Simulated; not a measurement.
# The 1T-PbSTe bilayer (AA) between two gates, part 2 of 3

How do the bands of the 1T-PbSTe bilayer (AA) follow a displacement field between two gates?

Plane-wave DFT, PBE-D3(BJ), built-in PAW (the session's first sound run).

So far. Step 2 (Relaxation): The lattice constant a goes from 3.646 to 3.781 Å.

## Step 3: Gated layer, displacement field 0, start network

The slab is cut off from its images along the normal. Two sheets of opposite charge stand for the gates, so the stack stays neutral in a displacement field; barriers ahead of the sheets keep electrons from leaking to them. The uncharged case sets the zero.

The cell differs from the one that the last finished run ended in (c 48.615 → 49.264 Å).

The input, input.yaml:

```yaml
crystal:
  lattice:
    - [3.7805346348, 0.0, 0.0]
    - [-1.8902673174, 3.2740390336, 0.0]
    - [0.0, 0.0, 49.2642658372]
  atoms:
    - { symbol: Te, position: [0.6666666667, 0.3333333333, 0.3937945623] }
    - { symbol: Pb, position: [0.0, 0.0, 0.4414588922] }
    - { symbol: S, position: [0.3333333333, 0.6666666667, 0.4767933254] }
    - { symbol: Te, position: [0.6666666667, 0.3333333333, 0.5202535728] }
    - { symbol: Pb, position: [0.0, 0.0, 0.5749232812] }
    - { symbol: S, position: [0.3333333333, 0.6666666667, 0.6062054377] }
  periodic: [true, true, false]
  symmetry: { detect: true }
kpoints:
  mp_grid: { grid: [24, 24, 1] }
  band_path:
    path: [[0, 0, 0], [0.5, 0, 0], [0.33333333, 0.33333333, 0], [0, 0, 0]]
    npoints: 16
hamiltonian:
  xc: pbe
  dispersion: d3bj
scf:
  occupations: { method: fermi_dirac, width: 0.02585 }
  convergence: { dr2_threshold: 1.0e-10 }
output:
  forces: true
  eigenvalues: true
  dos: { projected: true, e_range: [-3, 3], de: 0.01 }
  write_potential: true
  write_density: true
  volumetric_format: npy
  elf: true
external_charges:
  - { charge: 0, barrier: 10, axis: 3, height: 32.864, sigma: 0.25 }
  - { charge: 0, barrier: 10, axis: 3, height: 16.4, sigma: 0.25 }
```

Command:

```sh
> dft run input.yaml --threads 4 --pin off --max-ram 6144MiB --backend cpu --events-out ev --progress --plain --runs-dir out
```

Numbers of over 12 decimals in the logs are rounded to 6 here.

What it wrote:

```text
[...]
Crystal: 6 atoms, lattice volume = 609.774 Å³
Basis set: ecut = 420 eV, 11925 PW (Γ), exchange–correlation on 54×54×720 points (8 copies of the dense FFT grid, shifted against one another)
Bands: 44, of which v1, the nominal top of the filled ones, is band 36 counted from 1 (35 counted from 0)
Symmetry: 6 space group operations
[...]
k-points: 61 of 576 (time reversal used)
[...]
SCF iter   1: F=—  HF=-39578.531802 eV  |F-HF|=—  |Δ(HF+E_count)|=         —  Δρ=1.65e-3  dr2=2.90e-1  ethr=1.77e-3  ⟨swp⟩=20.7  Hψ=23483  notcnv=0  defer=7
[...]
SCF iter  11: F=-39578.522366 eV  HF=-39578.522366 eV  |F-HF|=5.82e-10  |Δ(HF+E_count)|=  6.04e-10  Δρ=4.25e-8  dr2=2.11e-11  ethr=1.00e-12  ⟨swp⟩=10.1  Hψ=17769  notcnv=0
SCF 1 converged in 11 iterations: F = -39578.522366 eV  dr2 = 2.11e-11
[...]
NSCF: frozen V_eff on 49 k-points
WARN: The output density's exchange-correlation potential varies sharply where the density is thin. Do not read a vacuum level from v_tot or v_xc, or from such a field of the output density. On a cell that repeats whose density bears no net charge and no dipole along the vacuum's axis use v_es (v_loc + v_h of the components); under efield.dipole_correction with no amplitude use v_es + v_field, which holds any externa [...]
SCF converged after 11 iterations
Free energy (F): -39578.522366 eV
[...]
Internal energy: -39578.516390 eV  (E = F + TS)
E sigma→0 (E₀):  -39578.519378 eV
Entropy (-TS):   -0.005975 eV (-0.996 meV/atom)
Fermi energy:    -5.418309 eV
[...]
--- Forces (eV/Å), atoms and charges each counted from 1 ---
  atom   1  Te     0.00000000     0.00000000     0.02282156
  atom   2  Pb    -0.00000000     0.00000000     0.04348747
  atom   3  S      0.00000000    -0.00000000    -0.02650136
  atom   4  Te     0.00000000     0.00000000     0.00466110
  atom   5  Pb     0.00000000     0.00000000     0.01253829
  atom   6  S     -0.00000000    -0.00000000    -0.01477891
  external charge   1     0.00000000     0.00000000     0.02007317
  external charge   2     0.00000000     0.00000000    -0.06230251
  max |Σ_I F_I| component, the external charges' with the atoms': 1.18e-6 eV/Å
--- Band table (eV; the first three rows and the last of 61) ---
  k-point 0: bands = [... 32 lower, -5.8247, -4.4820, -4.4820, -4.4624, -4.2441, -4.2441, -2.2821, -1.4182, ... 4 higher]
  k-point 1: bands = [... 32 lower, -5.7897, -4.7326, -4.5019, -4.4307, -4.2736, -4.2489, -2.1914, -1.4562, ... 4 higher]
  k-point 2: bands = [... 32 lower, -5.8443, -4.9423, -4.8073, -4.5635, -4.3535, -4.1993, -1.9930, -1.5236, ... 4 higher]
  k-point 60: bands = [... 32 lower, -7.9454, -7.3391, -6.8765, -6.5111, -5.8089, -5.6939, -2.9384, -2.8897, ... 4 higher]
```

It took 47 s on 4 threads of AMD EPYC 9R14 (Zen 4), shared host; peak memory 2 GiB; 3.1 min of CPU time.

This step gave:

```yaml
energy_at_zero_smearing: -39578.5194 eV
potential_beyond_the_upper_barrier_and_gate_less_the_barrier_from_the_fermi_level: 5.909 eV
```

Running mean over a fixed 2.6 Å (it still follows the layers) of the planar mean; beyond a gate it holds the 10 eV model barrier. Table of electron's electrostatic potential energy less the Fermi level by z:

```csv
z (Å),electron's electrostatic potential energy less the Fermi level (eV)
4,14.9
5,14.9
6,14.9
7,14.9
8,14.9
9,14.9
10,14.9
11,14.9
12,14.9
13,14.9
14,14.9
15,14.7
16,11.5
17,7.29
18,2.59
19,0.309
20,-1.52
21,-4.82
22,-5.86
23,-4.63
24,-2.16
25,-0.975
26,-0.526
27,-2.42
28,-4.86
29,-6.31
30,-1.75
31,2.65
32,7.29
33,11.4
34,15.1
35,15.9
36,15.9
37,15.9
38,15.9
39,15.9
40,15.9
41,15.9
42,15.9
43,15.9
44,15.9
45,15.9
```

The density of states has structure finer than the step of the table below, so its rows give means over 0.1 eV, whole bins alone (the curve runs from -3 to 1.99 eV). Peaks (eV: height): -2.76: 7.82, -2.68: 10.8, -2.28: 6.98, -1.98: 7.03, -1.36: 8.33, -0.97: 6.76, -0.19: 6.49.

Density of states against energy, zero at the Fermi level; means over each step:

energy (eV), density of states (states/eV a cell) and a bar:
```
     -2.9        3.9 ################
     -2.8        4.9 ####################
     -2.7        7.2 ##############################
     -2.6        5.2 ######################
     -2.5        4.5 ###################
     -2.4        4.8 ####################
     -2.3        5.7 ########################
     -2.2        4.7 ####################
     -2.1        4.4 ###################
     -2.0        5.8 ########################
     -1.9        5.4 #######################
     -1.8        4.5 ###################
     -1.7        4.1 #################
     -1.6        4.3 ##################
     -1.5        4.7 ###################
     -1.4        7.0 #############################
     -1.3        4.6 ###################
     -1.2        3.6 ###############
     -1.1        5.2 ######################
     -1.0        5.5 #######################
     -0.9        4.6 ###################
     -0.8        3.5 ###############
     -0.7        3.9 ################
     -0.6        4.4 ##################
     -0.5        3.0 #############
     -0.4        4.4 ##################
     -0.3        3.1 #############
     -0.2        4.7 ####################
     -0.1        4.0 #################
      0.0        3.6 ###############
      0.1        4.0 #################
      0.2        4.7 ####################
      0.3        5.7 ########################
      0.4        4.7 ####################
      0.5        4.3 ##################
      0.6        3.4 ##############
      0.7        2.8 ############
      0.8        2.5 ###########
      0.9        2.1 #########
      1.0        1.4 ######
      1.1        1.1 #####
      1.2        1.2 #####
      1.3        0.0
```

Projected DOS per atom over height of the atomic layer and energy from the Fermi level. Layers: Te Pb S Te Pb S from below.

Values in states/eV, 22 rows by 6 columns, each cell a mean:
```
0.00 0.00 0.00 0.00 0.00 0.00
0.00 0.00 0.00 0.00 0.00 0.00
0.00 0.00 0.00 0.00 0.00 0.00
0.30 0.06 0.16 0.24 0.04 0.04
0.59 0.09 0.22 0.61 0.05 0.06
0.73 0.15 0.36 1.13 0.12 0.17
0.99 0.23 0.58 1.54 0.29 0.51
1.35 0.34 0.81 1.83 0.30 0.53
1.07 0.26 0.52 1.37 0.20 0.37
1.06 0.31 0.52 1.42 0.26 0.55
1.26 0.34 0.41 1.02 0.14 0.38
1.25 0.33 0.49 0.97 0.23 0.58
1.27 0.30 0.54 0.99 0.30 0.66
1.42 0.32 0.62 1.07 0.33 1.21
1.18 0.40 0.76 0.73 0.38 1.44
1.13 0.37 0.78 0.74 0.38 1.37
0.89 0.24 0.81 0.51 0.38 1.45
1.04 0.36 0.79 0.61 0.55 1.90
0.96 0.38 0.91 0.59 0.58 1.63
1.02 0.33 1.01 0.55 0.42 1.32
1.19 0.51 1.27 0.83 0.57 1.66
0.76 0.44 1.07 0.53 0.40 0.91
```
Columns: height of the atomic layer (Å) from 19.4 to 29.9 (not evenly spaced); rows upwards: energy from the Fermi level (eV) from -2.98 to 1.97.

Electronic bands along the path, in eV, zero at the Fermi level:

```csv
point,band 33,band 34,band 35,band 36,band 37,band 38,band 39,band 40
Γ,-0.41,0.94,0.94,0.96,1.17,1.17,3.14,4.00
halfway,-1.47,-0.61,-0.24,0.24,0.61,0.61,2.70,3.43
M,-1.94,-1.36,-1.15,-0.37,0.13,0.20,2.14,2.60
halfway,-2.20,-1.68,-1.34,-1.02,-0.19,0.11,2.29,2.95
K,-2.53,-1.92,-1.46,-1.09,-0.39,-0.28,2.48,2.53
halfway,-1.44,-1.11,-0.67,-0.14,0.27,0.75,2.96,3.14
Γ,-0.41,0.94,0.94,0.96,1.17,1.17,3.14,4.00
```

Electrostatic potential energy in the ca plane at fractional y = 0.000, with atoms of Pb within 0.2 Å of it. With pseudopotentials it is smooth inside the atoms' cores, unlike the true potential.

Ten even steps from '0' (-43 eV) to '9' (10 eV), each cell a mean:
```
99999999999888888777775001004777777777776101
99999999999888887777776300026777777777776400
99999999999888877777777654467777777777777654
99999999999888877666677776777777776666777776
99999999999888777655677777777767776556677777
99999999999888777655677777777777776556777777
99999999999888877766777666667777777666777766
99999999999888877777776521246777777777777521
99999999999888887777776100015777777777776200
99999999999888888777775002104677777777775102
```
Columns run along c (16.0 Å, from fractional 0.26 to 0.58 of the cell; values clipped at the 3rd and 97th percentile), rows up along a (3.8 Å). Atoms in or near the plane, at fractional coordinates: Pb at (0.44, 0.00), Pb at (0.57, 0.00).

Valence density in the ca plane at fractional y = 0.000, with atoms of Pb within 0.2 Å of it. It is the smooth field of the valence electrons, not physical close to the nuclei.

Ten steps, logarithmic in the rise over the least value, from '0' (0.00 × 1e0 e/Å³) to '9' (9.06 × 1e0 e/Å³), each cell a mean:
```
00000000000011112479975210000111112479985310
00000000000111112357763211101111112356764211
00000000001122222234432222111222211234433221
00000000001233322112222222222233221112222222
00000000001233322111112233222333321111122332
00000000001233322111112233222333221111122332
00000000001222222223322222212222211123332222
00000000000112222345543211111122111245553211
00000000000011112468874211000111112468875210
00000000000001112579985310000011112479986310
```
Columns run along c (16.0 Å, from fractional 0.30 to 0.62 of the cell), rows up along a (3.8 Å). Atoms in or near the plane, at fractional coordinates: Pb at (0.44, 0.00), Pb at (0.57, 0.00).

ELF in the ca plane at fractional y = 0.000, with atoms of Pb within 0.2 Å of it. It is the smooth field of the valence electrons, not physical close to the nuclei.

Values, 6 rows by 16 columns, each cell a mean:
```
0.00 0.00 0.00 0.00 0.01 0.06 0.16 0.17 0.32 0.18 0.26 0.05 0.11 0.17 0.27 0.24
0.00 0.00 0.00 0.00 0.03 0.26 0.53 0.44 0.30 0.34 0.31 0.30 0.33 0.50 0.25 0.37
0.00 0.00 0.00 0.00 0.07 0.48 0.63 0.57 0.25 0.17 0.56 0.58 0.46 0.59 0.32 0.14
0.00 0.00 0.00 0.00 0.06 0.44 0.63 0.56 0.25 0.21 0.50 0.52 0.44 0.59 0.30 0.20
0.00 0.00 0.00 0.00 0.02 0.18 0.42 0.34 0.32 0.35 0.26 0.19 0.25 0.40 0.25 0.38
0.00 0.00 0.00 0.00 0.00 0.04 0.10 0.14 0.29 0.10 0.27 0.03 0.07 0.12 0.28 0.17
```
Columns run along c (16.0 Å, from fractional 0.26 to 0.58 of the cell), rows up along a (3.8 Å). Atoms in or near the plane, at fractional coordinates: Pb at (0.44, 0.00), Pb at (0.57, 0.00).

There is no gap.

## Step 4: Gated layer, displacement field 1.81 V/nm

input.yaml: that of step 3 with these lines changed.

```diff
@@ -28,3 +28,2 @@
   eigenvalues: true
-  dos: { projected: true, e_range: [-3, 3], de: 0.01 }
   write_potential: true
@@ -32,5 +31,6 @@
   volumetric_format: npy
-  elf: true
 external_charges:
   - { charge: 0, barrier: 10, axis: 3, height: 32.864, sigma: 0.25 }
+  - { charge: -0.012378, axis: 3, height: 34.364, sigma: 0.42 }
   - { charge: 0, barrier: 10, axis: 3, height: 16.4, sigma: 0.25 }
+  - { charge: 0.012378, axis: 3, height: 14.9, sigma: 0.42 }
```

What it wrote:

```text
[...]
Crystal: 6 atoms, lattice volume = 609.774 Å³
Basis set: ecut = 420 eV, 11925 PW (Γ), exchange–correlation on 54×54×720 points (8 copies of the dense FFT grid, shifted against one another)
Bands: 44, of which v1, the nominal top of the filled ones, is band 36 counted from 1 (35 counted from 0)
Symmetry: 6 space group operations
[...]
k-points: 61 of 576 (time reversal used)
[...]
SCF iter   1: F=—  HF=-39579.371198 eV  |F-HF|=—  |Δ(HF+E_count)|=         —  Δρ=1.53e-2  dr2=6.70e0  ethr=3.10e-3  ⟨swp⟩=19.3  Hψ=21590  notcnv=0
[...]
SCF iter  12: F=-39578.503098 eV  HF=-39578.503098 eV  |F-HF|=9.24e-10  |Δ(HF+E_count)|=   1.54e-9  Δρ=7.35e-8  dr2=8.27e-11  ethr=1.00e-12  ⟨swp⟩=25.7  Hψ=27904  notcnv=0
SCF 1 converged in 12 iterations: F = -39578.503098 eV  dr2 = 8.27e-11
[...]
SCF converged after 12 iterations
Free energy (F): -39578.503098 eV
[...]
Internal energy: -39578.497100 eV  (E = F + TS)
E sigma→0 (E₀):  -39578.500099 eV
Entropy (-TS):   -0.005998 eV (-1.000 meV/atom)
Fermi energy:    -5.456233 eV
[...]
--- Forces (eV/Å), atoms and charges each counted from 1 ---
  atom   1  Te     0.00000000     0.00000000     0.01858439
  atom   2  Pb     0.00000000     0.00000000     0.05035075
  atom   3  S      0.00000000    -0.00000000    -0.02828743
  atom   4  Te     0.00000000     0.00000000     0.00846311
  atom   5  Pb     0.00000000     0.00000000     0.03491014
  atom   6  S     -0.00000000    -0.00000000    -0.03617550
  external charge   1     0.00000000     0.00000000     0.01858054
  external charge   2     0.00000000     0.00000000    -0.00112029
  external charge   3     0.00000000     0.00000000    -0.06642532
  external charge   4     0.00000000     0.00000000     0.00111829
  max |Σ_I F_I| component, the external charges' with the atoms': 1.32e-6 eV/Å
--- Band table (eV; the first three rows and the last of 61) ---
  k-point 0: bands = [... 32 lower, -5.8528, -4.5221, -4.5221, -4.5008, -4.2861, -4.2861, -2.3206, -1.4573, ... 4 higher]
  k-point 1: bands = [... 32 lower, -5.8221, -4.7688, -4.5419, -4.4726, -4.3155, -4.2895, -2.2290, -1.4972, ... 4 higher]
  k-point 2: bands = [... 32 lower, -5.8851, -4.9770, -4.8465, -4.6037, -4.3953, -4.2400, -2.0284, -1.5697, ... 4 higher]
  k-point 60: bands = [... 32 lower, -7.9723, -7.3849, -6.9107, -6.5483, -5.8501, -5.7307, -2.9715, -2.9312, ... 4 higher]
```

The job ended after 45 s (4 threads; peak memory 1.7 GiB; 3 min of CPU time).

This step gave:

```yaml
energy_at_zero_smearing: -39578.5001 eV
potential_beyond_the_upper_barrier_and_gate_less_the_barrier_from_the_fermi_level: 6.565 eV
```

Electronic bands along the path, in eV, zero at the Fermi level:

```csv
point,band 33,band 34,band 35,band 36,band 37,band 38,band 39,band 40
Γ,-0.40,0.93,0.93,0.96,1.17,1.17,3.14,4.00
halfway,-1.45,-0.61,-0.24,0.24,0.60,0.61,2.70,3.43
M,-1.92,-1.35,-1.16,-0.37,0.13,0.20,2.14,2.60
halfway,-2.20,-1.68,-1.35,-1.02,-0.19,0.11,2.29,2.95
K,-2.52,-1.93,-1.45,-1.09,-0.39,-0.27,2.48,2.52
halfway,-1.43,-1.11,-0.67,-0.14,0.27,0.74,2.95,3.15
Γ,-0.40,0.93,0.93,0.96,1.17,1.17,3.14,4.00
```

Force by atom:

```csv
atom,x (eV/Å),y (eV/Å),z (eV/Å),size
Te1,0.0000,0.0000,0.0186,0.0186
Pb2,0.0000,0.0000,0.0504,0.0504
S3,0.0000,0.0000,-0.0283,0.0283
Te4,0.0000,0.0000,0.0085,0.0085
Pb5,0.0000,0.0000,0.0349,0.0349
S6,0.0000,0.0000,-0.0362,0.0362
```

There is no gap.

Of the bands kept, 5 cross the Fermi level on this path.

## Step 5: Gated layer, displacement field -1.81 V/nm

input.yaml: that of step 4 with these lines changed.

```diff
@@ -33,4 +33,4 @@
   - { charge: 0, barrier: 10, axis: 3, height: 32.864, sigma: 0.25 }
-  - { charge: -0.012378, axis: 3, height: 34.364, sigma: 0.42 }
+  - { charge: 0.012378, axis: 3, height: 34.364, sigma: 0.42 }
   - { charge: 0, barrier: 10, axis: 3, height: 16.4, sigma: 0.25 }
-  - { charge: 0.012378, axis: 3, height: 14.9, sigma: 0.42 }
+  - { charge: -0.012378, axis: 3, height: 14.9, sigma: 0.42 }
```

What it wrote:

```text
[...]
Crystal: 6 atoms, lattice volume = 609.774 Å³
Basis set: ecut = 420 eV, 11925 PW (Γ), exchange–correlation on 54×54×720 points (8 copies of the dense FFT grid, shifted against one another)
Bands: 44, of which v1, the nominal top of the filled ones, is band 36 counted from 1 (35 counted from 0)
Symmetry: 6 space group operations
[...]
k-points: 61 of 576 (time reversal used)
[...]
--- Band table (eV; the first three rows and the last of 61) ---
  k-point 0: bands = [... 32 lower, -5.7994, -4.4446, -4.4446, -4.4266, -4.2047, -4.2047, -2.2468, -1.3819, ... 4 higher]
  k-point 1: bands = [... 32 lower, -5.7601, -4.6990, -4.4644, -4.3914, -4.2343, -4.2109, -2.1571, -1.4181, ... 4 higher]
  k-point 2: bands = [... 32 lower, -5.8060, -4.9105, -4.7704, -4.5260, -4.3143, -4.1612, -1.9610, -1.4806, ... 4 higher]
  k-point 60: bands = [... 32 lower, -7.9206, -7.2960, -6.8450, -6.4764, -5.7702, -5.6597, -2.9084, -2.8510, ... 4 higher]
[key lines of the parts left out:]
SCF converged after 12 iterations
Free energy (F): -39578.527373 eV
Fermi energy:    -5.382998 eV
```

Wall time 46 s (4 threads); peak memory 1.7 GiB; 3 min of CPU time.

There is no gap.

## Step 6: Gated layer, displacement field 3.62 V/nm

input.yaml: that of step 5 with these lines changed.

```diff
@@ -33,4 +33,4 @@
   - { charge: 0, barrier: 10, axis: 3, height: 32.864, sigma: 0.25 }
-  - { charge: 0.012378, axis: 3, height: 34.364, sigma: 0.42 }
+  - { charge: -0.024755, axis: 3, height: 34.364, sigma: 0.42 }
   - { charge: 0, barrier: 10, axis: 3, height: 16.4, sigma: 0.25 }
-  - { charge: -0.012378, axis: 3, height: 14.9, sigma: 0.42 }
+  - { charge: 0.024755, axis: 3, height: 14.9, sigma: 0.42 }
```

What it wrote:

```text
[...]
Crystal: 6 atoms, lattice volume = 609.774 Å³
Basis set: ecut = 420 eV, 11925 PW (Γ), exchange–correlation on 54×54×720 points (8 copies of the dense FFT grid, shifted against one another)
Bands: 44, of which v1, the nominal top of the filled ones, is band 36 counted from 1 (35 counted from 0)
Symmetry: 6 space group operations
[...]
k-points: 61 of 576 (time reversal used)
[...]
--- Band table (eV; the first three rows and the last of 61) ---
  k-point 0: bands = [... 32 lower, -5.8836, -4.5647, -4.5647, -4.5419, -4.3306, -4.3306, -2.3625, -1.4992, ... 4 higher]
  k-point 1: bands = [... 32 lower, -5.8572, -4.8076, -4.5846, -4.5171, -4.3601, -4.3328, -2.2700, -1.5411, ... 4 higher]
  k-point 2: bands = [... 32 lower, -5.9286, -5.0147, -4.8879, -4.6465, -4.4397, -4.2834, -2.0672, -1.6188, ... 4 higher]
  k-point 60: bands = [... 32 lower, -8.0013, -7.4333, -6.9476, -6.5881, -5.8940, -5.7700, -3.0076, -2.9756, ... 4 higher]
[key lines of the parts left out:]
SCF converged after 13 iterations
Free energy (F): -39578.469580 eV
Fermi energy:    -5.496757 eV
```

Elapsed: 46 s, on 4 threads; peak memory 1.8 GiB.

The electronic bands at the labelled points (eV, zero at the Fermi level):

```csv
point,band 33,band 34,band 35,band 36,band 37,band 38,band 39,band 40
Γ,-0.39,0.93,0.93,0.95,1.17,1.17,3.13,4.00
halfway,-1.44,-0.60,-0.24,0.23,0.60,0.61,2.70,3.44
M,-1.91,-1.34,-1.16,-0.38,0.14,0.20,2.14,2.61
halfway,-2.19,-1.68,-1.35,-1.03,-0.19,0.11,2.29,2.96
K,-2.50,-1.94,-1.45,-1.09,-0.40,-0.27,2.49,2.52
halfway,-1.43,-1.11,-0.67,-0.14,0.27,0.74,2.94,3.16
Γ,-0.39,0.93,0.93,0.95,1.17,1.17,3.13,4.00
```

There is no gap.

Of the bands kept, 5 cross the Fermi level on this path.

(Continued in part 3 of 3.)

[Logs are printed without paths, hosts, clocks, repeated set-up lines and the standing remarks that a program may print on its own settings, such as how far it seeks lower states.]

[Hosts, paths, dates, database ids (printed as entryN), source tags and the programs' standing remarks are cut or masked in the printed files.]

[Maps of the electrostatic potential energy from the program leave out the sawtooth potential of an applied field or a dipole correction, so their vacuum need not be flat; planar profiles and work functions include it.]

[The density of states shown here was stored with 400 of the rows of the run's finer table, so its peaks can read low, often by over a quarter, or be missed, and its means over a window can be off by a tenth or more.]
